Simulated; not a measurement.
# Photoemission of amorphous Al2O3, part 4 of 6

How wide do site differences make the core lines of amorphous Al2O3?

DFT, r2SCAN, plane-wave PAW, default files, scalar-relativistic.

So far. Step 4 (Dynamics at 1925 K): Beyond half the shortest lattice vector, 3.4 Å, g(r) counts periodic images.

## 5. Dynamics at 300 K

A short run with the thermostat set to 300 K, starting from rest and too brief to equilibrate, lets it settle further; the cutoff and mesh are cut down, since only a plausible structure is wanted.

input.yaml reads:

```yaml
crystal:
  lattice:
    - [6.8943445962, 0.0, 0.0]
    - [0.0, 6.8943445962, 0.0]
    - [0.0, 0.0, 6.8943445962]
  atoms:
    - { symbol: Al, position: [0.8760933397, 0.7866958512, 0.3819307377] }
    - { symbol: Al, position: [0.3005440094, 0.2848217119, 0.1655065152] }
    - { symbol: Al, position: [1.1300313773, 0.7985960465, 0.0934750287] }
    - { symbol: Al, position: [0.6194794564, 1.2100488021, 0.7854060209] }
    - { symbol: Al, position: [0.9380795181, 0.2461640268, 0.432434512] }
    - { symbol: Al, position: [0.3821018141, 0.55787047, 0.8456386023] }
    - { symbol: Al, position: [0.7230949876, 0.5813285765, 0.1221341598] }
    - { symbol: Al, position: [0.9454799361, 0.5088595062, 0.7531804432] }
    - { symbol: Al, position: [0.3749188332, 0.6174119185, 0.4087427646] }
    - { symbol: Al, position: [0.9725371018, 0.1546361982, -0.1180948992] }
    - { symbol: Al, position: [0.6424582056, 0.8290431795, 0.7769188681] }
    - { symbol: Al, position: [0.5399280391, -0.0086027366, 0.3687882696] }
    - { symbol: O, position: [0.8118568081, 0.0248512823, 0.3882945703] }
    - { symbol: O, position: [0.0736325917, 0.250998505, 0.6897801562] }
    - { symbol: O, position: [0.1719671851, 0.7652478714, 0.3442871728] }
    - { symbol: O, position: [0.1164929952, 0.3341893416, 0.3172484944] }
    - { symbol: O, position: [0.8880297708, 0.7647849544, 0.1305617738] }
    - { symbol: O, position: [0.4338736128, 0.6889479368, 0.6426924761] }
    - { symbol: O, position: [0.5675506915, 0.6666494826, -0.0276111066] }
    - { symbol: O, position: [0.8800906394, 0.7245924385, 0.6286072924] }
    - { symbol: O, position: [0.5777889861, 0.7362833193, 0.3228061508] }
    - { symbol: O, position: [0.7379971822, 0.3924620484, 0.6832764012] }
    - { symbol: O, position: [0.163230417, 0.6224210247, -0.0901627737] }
    - { symbol: O, position: [0.7646661553, 0.4187945519, 0.3139978141] }
    - { symbol: O, position: [0.7552468475, 1.0231666817, 0.9031603423] }
    - { symbol: O, position: [1.1360907067, 1.0490493093, 0.0651111887] }
    - { symbol: O, position: [0.4493827979, 0.3943527946, 0.3410451505] }
    - { symbol: O, position: [0.4707868183, 1.0524619943, 0.6347338998] }
    - { symbol: O, position: [0.4264862768, 0.3250468373, -0.0659200854] }
    - { symbol: O, position: [0.8755039182, 0.409225353, -0.0176715428] }
kpoints:
  mp_grid: { grid: [1, 1, 1] }
scf:
  occupations: { method: fermi_dirac, width: 0.1 }
  n_extra_bands: 21
hamiltonian:
  xc: r2scan
  pseudopotentials: { kind: paw }
output:
  forces: true
basis:
  ecutwfc: 320
md:
  timestep: 1.5
  n_steps: 80
  ensemble: nvt_langevin
  temperature: 300
  seed: 0
```

On the command line:

```console
dft run input.yaml --threads 8 --pin off --max-ram 40960MiB --backend cuda --events-out ev --progress --plain --runs-dir out
```

Numbers of over 12 decimals in the logs are rounded to 6 here.

What it wrote:

```text
[...]
Crystal: 30 atoms, lattice volume = 327.702 Å³
Basis set: ecut = 320 eV, 4337 PW (Γ), exchange–correlation on 180×180×180 points (64 copies of the dense FFT grid, shifted against one another)
Bands: 93, of which v1, the nominal top of the filled ones, is band 72 counted from 1 (71 counted from 0)
Symmetry: 1 space group operations
k-points: 1
[...]
SCF iter   1: F=—  HF=-16745.419059 eV  |F-HF|=—  |Δ(HF+E_count)|=         —  Δρ=1.93e-2  dr2=8.75e-1  dr2_τ=1.96e0  ethr=1.77e-3  ⟨swp⟩=6.0  Hψ=405  notcnv=0  defer=5
[...]
SCF iter   2: F=—  HF=-16746.541601 eV  |F-HF|=—  |Δ(HF+E_count)|=    1.12e0  Δρ=6.24e-3  dr2=1.15e-1  dr2_τ=1.46e-2  ethr=6.08e-4  ⟨swp⟩=3.0  Hψ=188  notcnv=0  defer=12
[...]
SCF iter  19: F=-16746.542117 eV  HF=-16746.542117 eV  |F-HF|=1.28e-8  |Δ(HF+E_count)|=   3.57e-9  Δρ=2.55e-6  dr2=1.98e-8  dr2_τ=1.20e-9  ethr=2.08e-11  ⟨swp⟩=4.0  Hψ=284  notcnv=0
SCF 1 converged in 19 iterations: F = -16746.542117 eV  dr2 = 1.98e-8
[...]
md step     0: t =     0.00 fs  T =     0.0 K  F+E_penalty+E_count = -16746.54211714 eV  E_kin = 0.000000 eV  (19 SCF iters)
[...]
SCF 2 converged in 13 iterations: F = -16746.685747 eV  dr2 = 1.05e-8
md step     1: t =     1.50 fs  T =    48.8 K  F+E_penalty+E_count = -16746.68574668 eV  E_kin = 0.189097 eV  (13 SCF iters)
[...]
md step     2: t =     3.00 fs  T =   152.4 K  F+E_penalty+E_count = -16747.06852163 eV  E_kin = 0.591039 eV  (15 SCF iters)
[... from here on, the SCF cycles and remarks between the steps are left out ...]
md step     3: t =     4.50 fs  T =   276.8 K  F+E_penalty+E_count = -16747.59312987 eV  E_kin = 1.073553 eV  (15 SCF iters)
md step     4: t =     6.00 fs  T =   427.9 K  F+E_penalty+E_count = -16748.18012920 eV  E_kin = 1.659275 eV  (17 SCF iters)
md step     5: t =     7.50 fs  T =   591.2 K  F+E_penalty+E_count = -16748.76274859 eV  E_kin = 2.292435 eV  (12 SCF iters)
md step     6: t =     9.00 fs  T =   733.5 K  F+E_penalty+E_count = -16749.28267408 eV  E_kin = 2.844507 eV  (9 SCF iters)
md step     7: t =    10.50 fs  T =   849.8 K  F+E_penalty+E_count = -16749.70567043 eV  E_kin = 3.295393 eV  (11 SCF iters)
md step     8: t =    12.00 fs  T =   873.1 K  F+E_penalty+E_count = -16750.01222916 eV  E_kin = 3.385768 eV  (11 SCF iters)
md step     9: t =    13.50 fs  T =   893.1 K  F+E_penalty+E_count = -16750.21029380 eV  E_kin = 3.463170 eV  (9 SCF iters)
md step    10: t =    15.00 fs  T =   956.9 K  F+E_penalty+E_count = -16750.32464773 eV  E_kin = 3.710583 eV  (17 SCF iters)
md step    11: t =    16.50 fs  T =   976.6 K  F+E_penalty+E_count = -16750.37367687 eV  E_kin = 3.787110 eV  (11 SCF iters)
md step    12: t =    18.00 fs  T =   932.0 K  F+E_penalty+E_count = -16750.36453367 eV  E_kin = 3.614055 eV  (10 SCF iters)
md step    13: t =    19.50 fs  T =   895.0 K  F+E_penalty+E_count = -16750.31173489 eV  E_kin = 3.470742 eV  (10 SCF iters)
md step    14: t =    21.00 fs  T =   859.2 K  F+E_penalty+E_count = -16750.24206740 eV  E_kin = 3.331617 eV  (11 SCF iters)
md step    15: t =    22.50 fs  T =   849.5 K  F+E_penalty+E_count = -16750.16637073 eV  E_kin = 3.294329 eV  (11 SCF iters)
md step    16: t =    24.00 fs  T =   834.9 K  F+E_penalty+E_count = -16750.08969959 eV  E_kin = 3.237678 eV  (10 SCF iters)
md step    17: t =    25.50 fs  T =   813.0 K  F+E_penalty+E_count = -16750.01029968 eV  E_kin = 3.152714 eV  (8 SCF iters)
md step    18: t =    27.00 fs  T =   805.1 K  F+E_penalty+E_count = -16749.92835916 eV  E_kin = 3.122138 eV  (9 SCF iters)
md step    19: t =    28.50 fs  T =   777.8 K  F+E_penalty+E_count = -16749.86075970 eV  E_kin = 3.016205 eV  (9 SCF iters)
md step    20: t =    30.00 fs  T =   747.1 K  F+E_penalty+E_count = -16749.83014231 eV  E_kin = 2.897121 eV  (14 SCF iters)
md step    21: t =    31.50 fs  T =   738.2 K  F+E_penalty+E_count = -16749.85885074 eV  E_kin = 2.862782 eV  (11 SCF iters)
md step    22: t =    33.00 fs  T =   779.1 K  F+E_penalty+E_count = -16749.95288175 eV  E_kin = 3.021130 eV  (10 SCF iters)
md step    23: t =    34.50 fs  T =   771.6 K  F+E_penalty+E_count = -16750.08724718 eV  E_kin = 2.992292 eV  (10 SCF iters)
md step    24: t =    36.00 fs  T =   756.0 K  F+E_penalty+E_count = -16750.23710969 eV  E_kin = 2.931747 eV  (10 SCF iters)
md step    25: t =    37.50 fs  T =   782.3 K  F+E_penalty+E_count = -16750.39516006 eV  E_kin = 3.033633 eV  (10 SCF iters)
md step    26: t =    39.00 fs  T =   815.6 K  F+E_penalty+E_count = -16750.54410843 eV  E_kin = 3.162927 eV  (11 SCF iters)
md step    27: t =    40.50 fs  T =   826.2 K  F+E_penalty+E_count = -16750.66391253 eV  E_kin = 3.203660 eV  (11 SCF iters)
md step    28: t =    42.00 fs  T =   829.9 K  F+E_penalty+E_count = -16750.75125467 eV  E_kin = 3.218229 eV  (8 SCF iters)
md step    29: t =    43.50 fs  T =   853.1 K  F+E_penalty+E_count = -16750.81861753 eV  E_kin = 3.308046 eV  (9 SCF iters)
md step    30: t =    45.00 fs  T =   841.3 K  F+E_penalty+E_count = -16750.88360519 eV  E_kin = 3.262561 eV  (15 SCF iters)
md step    31: t =    46.50 fs  T =   821.0 K  F+E_penalty+E_count = -16750.96699595 eV  E_kin = 3.183555 eV  (9 SCF iters)
md step    32: t =    48.00 fs  T =   830.6 K  F+E_penalty+E_count = -16751.07870642 eV  E_kin = 3.220869 eV  (10 SCF iters)
md step    33: t =    49.50 fs  T =   844.9 K  F+E_penalty+E_count = -16751.23081198 eV  E_kin = 3.276512 eV  (9 SCF iters)
md step    34: t =    51.00 fs  T =   860.2 K  F+E_penalty+E_count = -16751.40379793 eV  E_kin = 3.335790 eV  (10 SCF iters)
md step    35: t =    52.50 fs  T =   874.6 K  F+E_penalty+E_count = -16751.56180653 eV  E_kin = 3.391382 eV  (9 SCF iters)
md step    36: t =    54.00 fs  T =   864.0 K  F+E_penalty+E_count = -16751.68711719 eV  E_kin = 3.350256 eV  (8 SCF iters)
md step    37: t =    55.50 fs  T =   841.7 K  F+E_penalty+E_count = -16751.77375406 eV  E_kin = 3.263884 eV  (8 SCF iters)
md step    38: t =    57.00 fs  T =   828.9 K  F+E_penalty+E_count = -16751.85444255 eV  E_kin = 3.214289 eV  (8 SCF iters)
md step    39: t =    58.50 fs  T =   836.4 K  F+E_penalty+E_count = -16751.94768034 eV  E_kin = 3.243206 eV  (6 SCF iters)
md step    40: t =    60.00 fs  T =   840.6 K  F+E_penalty+E_count = -16752.02972538 eV  E_kin = 3.259847 eV  (9 SCF iters)
md step    41: t =    61.50 fs  T =   838.1 K  F+E_penalty+E_count = -16752.08728473 eV  E_kin = 3.249818 eV  (6 SCF iters)
[...]
SCF iter   1: F=—  HF=-16752.126232 eV  |F-HF|=—  |Δ(HF+E_count)|=         —  Δρ=3.68e-4  dr2=3.49e-4  dr2_τ=1.63e-3  ethr=2.07e-6  ⟨swp⟩=5.0  Hψ=277  notcnv=0  defer=15
[...]
SCF iter   7: F=-16752.126515 eV  HF=-16752.126515 eV  |F-HF|=2.80e-10  |Δ(HF+E_count)|=   2.47e-9  Δρ=1.15e-6  dr2=3.29e-9  dr2_τ=4.79e-10  ethr=2.08e-11  ⟨swp⟩=4.0  Hψ=285  notcnv=0
SCF 43 converged in 7 iterations: F = -16752.126515 eV  dr2 = 3.29e-9
md step    42: t =    63.00 fs  T =   811.9 K  F+E_penalty+E_count = -16752.12651502 eV  E_kin = 3.148322 eV  (7 SCF iters)
[...]
SCF iter   1: F=—  HF=-16752.164904 eV  |F-HF|=—  |Δ(HF+E_count)|=         —  Δρ=3.32e-4  dr2=2.71e-4  dr2_τ=1.49e-3  ethr=2.43e-6  ⟨swp⟩=4.0  Hψ=248  notcnv=0  defer=15
[...]
```

Run time: 16 s. Hardware: 1 × NVIDIA GB200 with 8 threads of Arm Neoverse V2, shared host; peak memory 1 GiB; 31 s of CPU time.

Rows from the run:

```csv
time (fs),T (K),potential (meV/atom)
0.0,0,0.0
9.0,734,-91.4
15.0,957,-126.1
24.0,835,-118.3
33.0,779,-113.7
39.0,816,-133.4
48.0,831,-151.2
57.0,829,-177.1
63.0,812,-186.1
72.0,796,-191.4
81.0,696,-183.0
87.0,730,-193.1
96.0,822,-218.0
105.0,645,-201.1
111.0,562,-195.6
120.0,571,-203.1
```

Mean square displacement at the end: Al 0.12 Å², O 0.25 Å².

Positions (Å) and forces (eV/Å) at 120.0 fs:

```xyz
30
Lattice="6.894 0.000 0.000 0.000 6.894 0.000 0.000 0.000 6.894" Properties=species:S:1:pos:R:3:forces:R:3 pbc="T T T"
Al    6.414    5.403    2.884   -1.221    0.599   -1.547
Al    2.154    1.660    0.803   -0.073   -1.139    0.830
Al    7.731    5.516    0.485    1.145    0.651    0.254
Al    4.124    8.303    5.298   -0.396    2.107    0.531
Al    6.594    2.005    3.069   -1.803   -0.339   -1.046
Al    2.448    3.827    5.549    0.419   -1.868    2.767
Al    5.216    4.190    0.873    0.935   -0.635    0.606
Al    6.311    3.521    5.116   -0.898   -0.427    1.139
Al    2.881    4.303    2.535    0.561    0.472    0.722
Al    6.746    1.199   -0.699   -1.276   -0.095    0.227
Al    4.318    5.698    5.354    0.738    0.754   -1.838
Al    4.026    0.480    2.781    0.762   -0.658   -0.831
O     5.787    0.395    3.032    0.723   -0.809   -0.152
O     0.481    2.162    4.672    0.913   -0.150    0.362
O     1.315    4.959    2.180   -0.216    0.567   -0.184
O     0.838    1.872    1.779   -0.602   -0.347   -0.480
O     6.175    5.727    1.047   -1.192   -1.348   -0.168
O     3.191    4.412    4.206   -0.300    0.178    0.368
O     3.891    4.530   -0.253   -1.408    0.812   -1.091
O     5.919    5.145    4.611   -0.081    0.280   -0.112
O     3.931    5.645    2.172    0.091    0.168   -0.840
O     5.029    2.504    4.231   -1.209   -1.280    1.761
O     0.933    4.246   -0.672    0.455    0.351   -0.786
O     5.918    3.616    2.409    0.241    1.301   -0.438
O     5.092    7.153    6.215    0.622    0.889   -1.008
O     8.165    7.053   -0.324   -0.119    0.495    1.730
O     3.397    2.091    2.010    0.181   -0.731   -0.270
O     3.326    7.040    4.365    0.860   -0.167    0.719
O     2.701    2.203   -0.699    1.970    0.471   -1.711
O     5.804    2.782   -0.230    0.178   -0.103    0.487
```

From the last frames. Pair distribution g(r) against r; read off at these points:

```csv
r (Å),O–O,O–Al,Al–Al
0.03,0,0,0
0.21,0,0,0
0.33,0,0,0
0.51,0,0,0
0.69,0,0,0
0.87,0,0,0
1.00,0,0,0
1.18,0,0,0
1.36,0,0,0
1.54,0,0,0
1.66,0,3.18,0
1.84,0,6.28,0
2.02,0,1.65,0
2.14,0,0.218,0
2.32,0.247,0.0927,0
2.50,1.92,0.0399,0
2.62,3.29,0.182,1.20
2.68,2.31,0.625,2.19
2.81,2.29,0.159,1.43
2.99,1.61,0.393,2.02
3.17,1.40,0.474,1.95
3.29,1.05,0.833,1.60
3.35,1.43,1.09,1.07
3.47,0.832,1.12,0.686
3.65,0.751,1.03,0.169
3.83,0.455,1.41,0.511
3.95,1.07,1.43,0.529
4.13,0.606,1.93,0.659
4.31,0.843,1.29,0.847
4.49,0.330,0.755,1.04
4.61,1.10,0.940,0.951
4.80,1.07,0.576,0.685
```

Beyond half the shortest lattice vector, 3.4 Å, g(r) counts periodic images.

Numbers from this step:

| Property | Result |
| --- | --- |
| free energy | -16752.6358 eV |
| Fermi energy | 6.790 eV |
| gap by band count | 2.205 eV |

## 6. Relaxation

The quenched cell is relaxed to a local minimum.

input.yaml reads:

```yaml
crystal:
  lattice:
    - [6.8943445962, 0.0, 0.0]
    - [0.0, 6.8943445962, 0.0]
    - [0.0, 0.0, 6.8943445962]
  atoms:
    - { symbol: Al, position: [0.9303327858, 0.7837287289, 0.4183308463] }
    - { symbol: Al, position: [0.3124251394, 0.2407222637, 0.116429747] }
    - { symbol: Al, position: [1.1212933095, 0.800072043, 0.0703203087] }
    - { symbol: Al, position: [0.5981935248, 1.2043370243, 0.7685203552] }
    - { symbol: Al, position: [0.9563676302, 0.290783669, 0.4452019297] }
    - { symbol: Al, position: [0.3550298931, 0.55507322, 0.8049106419] }
    - { symbol: Al, position: [0.7566041094, 0.6077523721, 0.1266004482] }
    - { symbol: Al, position: [0.9153297071, 0.5106738674, 0.7420183507] }
    - { symbol: Al, position: [0.4179086738, 0.6240842647, 0.3677552197] }
    - { symbol: Al, position: [0.9785175779, 0.1738624595, -0.1013362692] }
    - { symbol: Al, position: [0.6263521447, 0.8265207574, 0.7765516251] }
    - { symbol: Al, position: [0.5838872291, 0.0695595623, 0.4033029003] }
    - { symbol: O, position: [0.8393536886, 0.0572775524, 0.4397684322] }
    - { symbol: O, position: [0.069718815, 0.3136480924, 0.6777234515] }
    - { symbol: O, position: [0.190680658, 0.7193110488, 0.3162540618] }
    - { symbol: O, position: [0.1214793795, 0.2715090141, 0.258098373] }
    - { symbol: O, position: [0.8956737908, 0.8306248258, 0.1519092769] }
    - { symbol: O, position: [0.4627737756, 0.6398749751, 0.6101120085] }
    - { symbol: O, position: [0.5644254807, 0.6570312412, -0.0366513079] }
    - { symbol: O, position: [0.8585584223, 0.7462361372, 0.6687698452] }
    - { symbol: O, position: [0.5701073129, 0.8188016293, 0.3151121307] }
    - { symbol: O, position: [0.7294563219, 0.363171027, 0.6136694101] }
    - { symbol: O, position: [0.1353363561, 0.6158206186, -0.0974628288] }
    - { symbol: O, position: [0.8583929072, 0.52453212, 0.3494154923] }
    - { symbol: O, position: [0.7385424104, 1.0375334451, 0.9015233248] }
    - { symbol: O, position: [1.184260264, 1.0230455362, -0.0469894399] }
    - { symbol: O, position: [0.4926734741, 0.3032594261, 0.2915140445] }
    - { symbol: O, position: [0.4824685511, 1.0211804847, 0.6331900788] }
    - { symbol: O, position: [0.3918400924, 0.3196019168, -0.1013915255] }
    - { symbol: O, position: [0.8417938583, 0.4035354889, -0.0333408909] }
kpoints:
  mp_grid: { grid: [2, 2, 2] }
scf:
  occupations: { method: fermi_dirac, width: 0.03 }
  n_extra_bands: 23
hamiltonian:
  xc: r2scan
  pseudopotentials: { kind: paw }
output:
  forces: true
relax:
  f_tol: 0.05
  max_steps: 60
```

What it wrote:

```text
[...]
Crystal: 30 atoms, lattice volume = 327.702 Å³
Basis set: ecut = 500 eV, 8385 PW (Γ), exchange–correlation on 216×216×216 points (64 copies of the dense FFT grid, shifted against one another)
Bands: 95, of which v1, the nominal top of the filled ones, is band 72 counted from 1 (71 counted from 0)
Symmetry: 1 space group operations
[...]
k-points: 8
[...]
- { symbol: O, position: [0.194001, 0.768378, 0.371356] }
    - { symbol: O, position: [0.383194, 0.465053, 0.202742] }
    - { symbol: O, position: [0.917931, 0.803992, 0.139084] }
    - { symbol: O, position: [0.465480, 0.596963, 0.655113] }
    - { symbol: O, position: [0.586180, 0.713586, -0.028277] }
    - { symbol: O, position: [0.868730, 0.737504, 0.665021] }
[...]
- { symbol: O, position: [0.411415, 0.025135, 0.190434] }
    - { symbol: O, position: [0.466993, 0.963659, 0.606844] }
    - { symbol: O, position: [0.386235, 0.305578, -0.125481] }
    - { symbol: O, position: [0.835857, 0.438172, -0.022106] }
[key lines of the parts left out:]
SCF converged after 4 iterations
```

Wall time 10 s (1 × NVIDIA GB200 with 8 threads); peak memory 1.2 GiB; 32 s of CPU time.

Relaxation path:

```csv
step,energy less that of the first step (eV),largest force component (eV/Å)
1,0.0000,2.6815
3,-2.6033,0.9625
5,-3.3261,0.3684
7,-3.6183,0.2464
9,-3.9637,0.9688
11,-4.9361,0.7913
13,-5.5579,0.7528
15,-5.8321,0.2873
17,-6.1088,0.5032
19,-6.4078,0.2784
21,-6.6413,0.2214
23,-6.7876,0.3168
25,-6.8334,0.0429
```

The atoms that moved most (Å):

```csv
atom,dx,dy,dz,length
O16,1.804,1.334,-0.382,2.276
O27,-0.560,-1.917,-0.697,2.116
O22,-0.880,-0.616,-0.924,1.417
O26,-0.595,0.677,0.677,1.127
Al8,0.479,0.421,0.485,0.801
Al6,0.325,0.030,0.663,0.739
Al3,0.299,0.479,0.380,0.680
Al5,-0.649,-0.003,0.175,0.672
```

Final coordinates:

```cif
data_structure
_symmetry_space_group_name_H-M 'P 1'
_symmetry_Int_Tables_number 1
_cell_length_a 6.8943
_cell_length_b 6.8943
_cell_length_c 6.8943
_cell_angle_alpha 90.000
_cell_angle_beta 90.000
_cell_angle_gamma 90.000
_cell_volume 327.70
loop_
_atom_site_label
_atom_site_type_symbol
_atom_site_fract_x
_atom_site_fract_y
_atom_site_fract_z
_atom_site_occupancy
Al1 Al 0.93271 0.77313 0.41039 1
Al2 Al 0.31809 0.24017 0.11078 1
Al3 Al 0.16462 0.86948 0.12549 1
Al4 Al 0.52599 0.18844 0.70564 1
Al5 Al 0.86225 0.29041 0.47058 1
Al6 Al 0.40220 0.55949 0.90110 1
Al7 Al 0.74927 0.61513 0.14960 1
Al8 Al 0.98481 0.57169 0.81240 1
Al9 Al 0.40336 0.62279 0.41088 1
Al10 Al 0.91489 0.20624 0.90125 1
Al11 Al 0.63277 0.81605 0.74288 1
Al12 Al 0.58930 0.00722 0.37424 1
O13 O 0.85709 0.03812 0.41428 1
O14 O 0.00397 0.33533 0.68611 1
O15 O 0.19400 0.76838 0.37136 1
O16 O 0.38319 0.46505 0.20274 1
O17 O 0.91793 0.80399 0.13908 1
O18 O 0.46548 0.59696 0.65511 1
O19 O 0.58618 0.71359 0.97172 1
O20 O 0.86873 0.73750 0.66502 1
O21 O 0.62298 0.74580 0.34655 1
O22 O 0.60184 0.27388 0.47961 1
O23 O 0.18595 0.68794 0.92344 1
O24 O 0.89622 0.50196 0.34372 1
O25 O 0.71757 0.07065 0.83497 1
O26 O 0.09791 0.12122 0.05117 1
O27 O 0.41142 0.02513 0.19043 1
O28 O 0.46699 0.96366 0.60684 1
O29 O 0.38623 0.30558 0.87452 1
O30 O 0.83586 0.43817 0.97789 1
```

Numbers from this step:

```yaml
free_energy: -16763.6585 eV
fermi_energy: 6.942 eV
gap_by_band_count: 3.844 eV
```

The relaxation ends 228 meV an atom lower, with a largest force component of 0.043 eV/Å.

(Part 4 of 6 ends here.)

[Logs are printed without paths, hosts, clocks, repeated set-up lines and the standing remarks that a program may print on its own settings, such as how far it seeks lower states.]

[Hosts, paths, dates, database ids (printed as entryN), source tags and the programs' standing remarks are cut or masked in the printed files.]

[Maps of the electrostatic potential energy from the program leave out the sawtooth potential of an applied field or a dipole correction, so their vacuum need not be flat; work functions include it.]
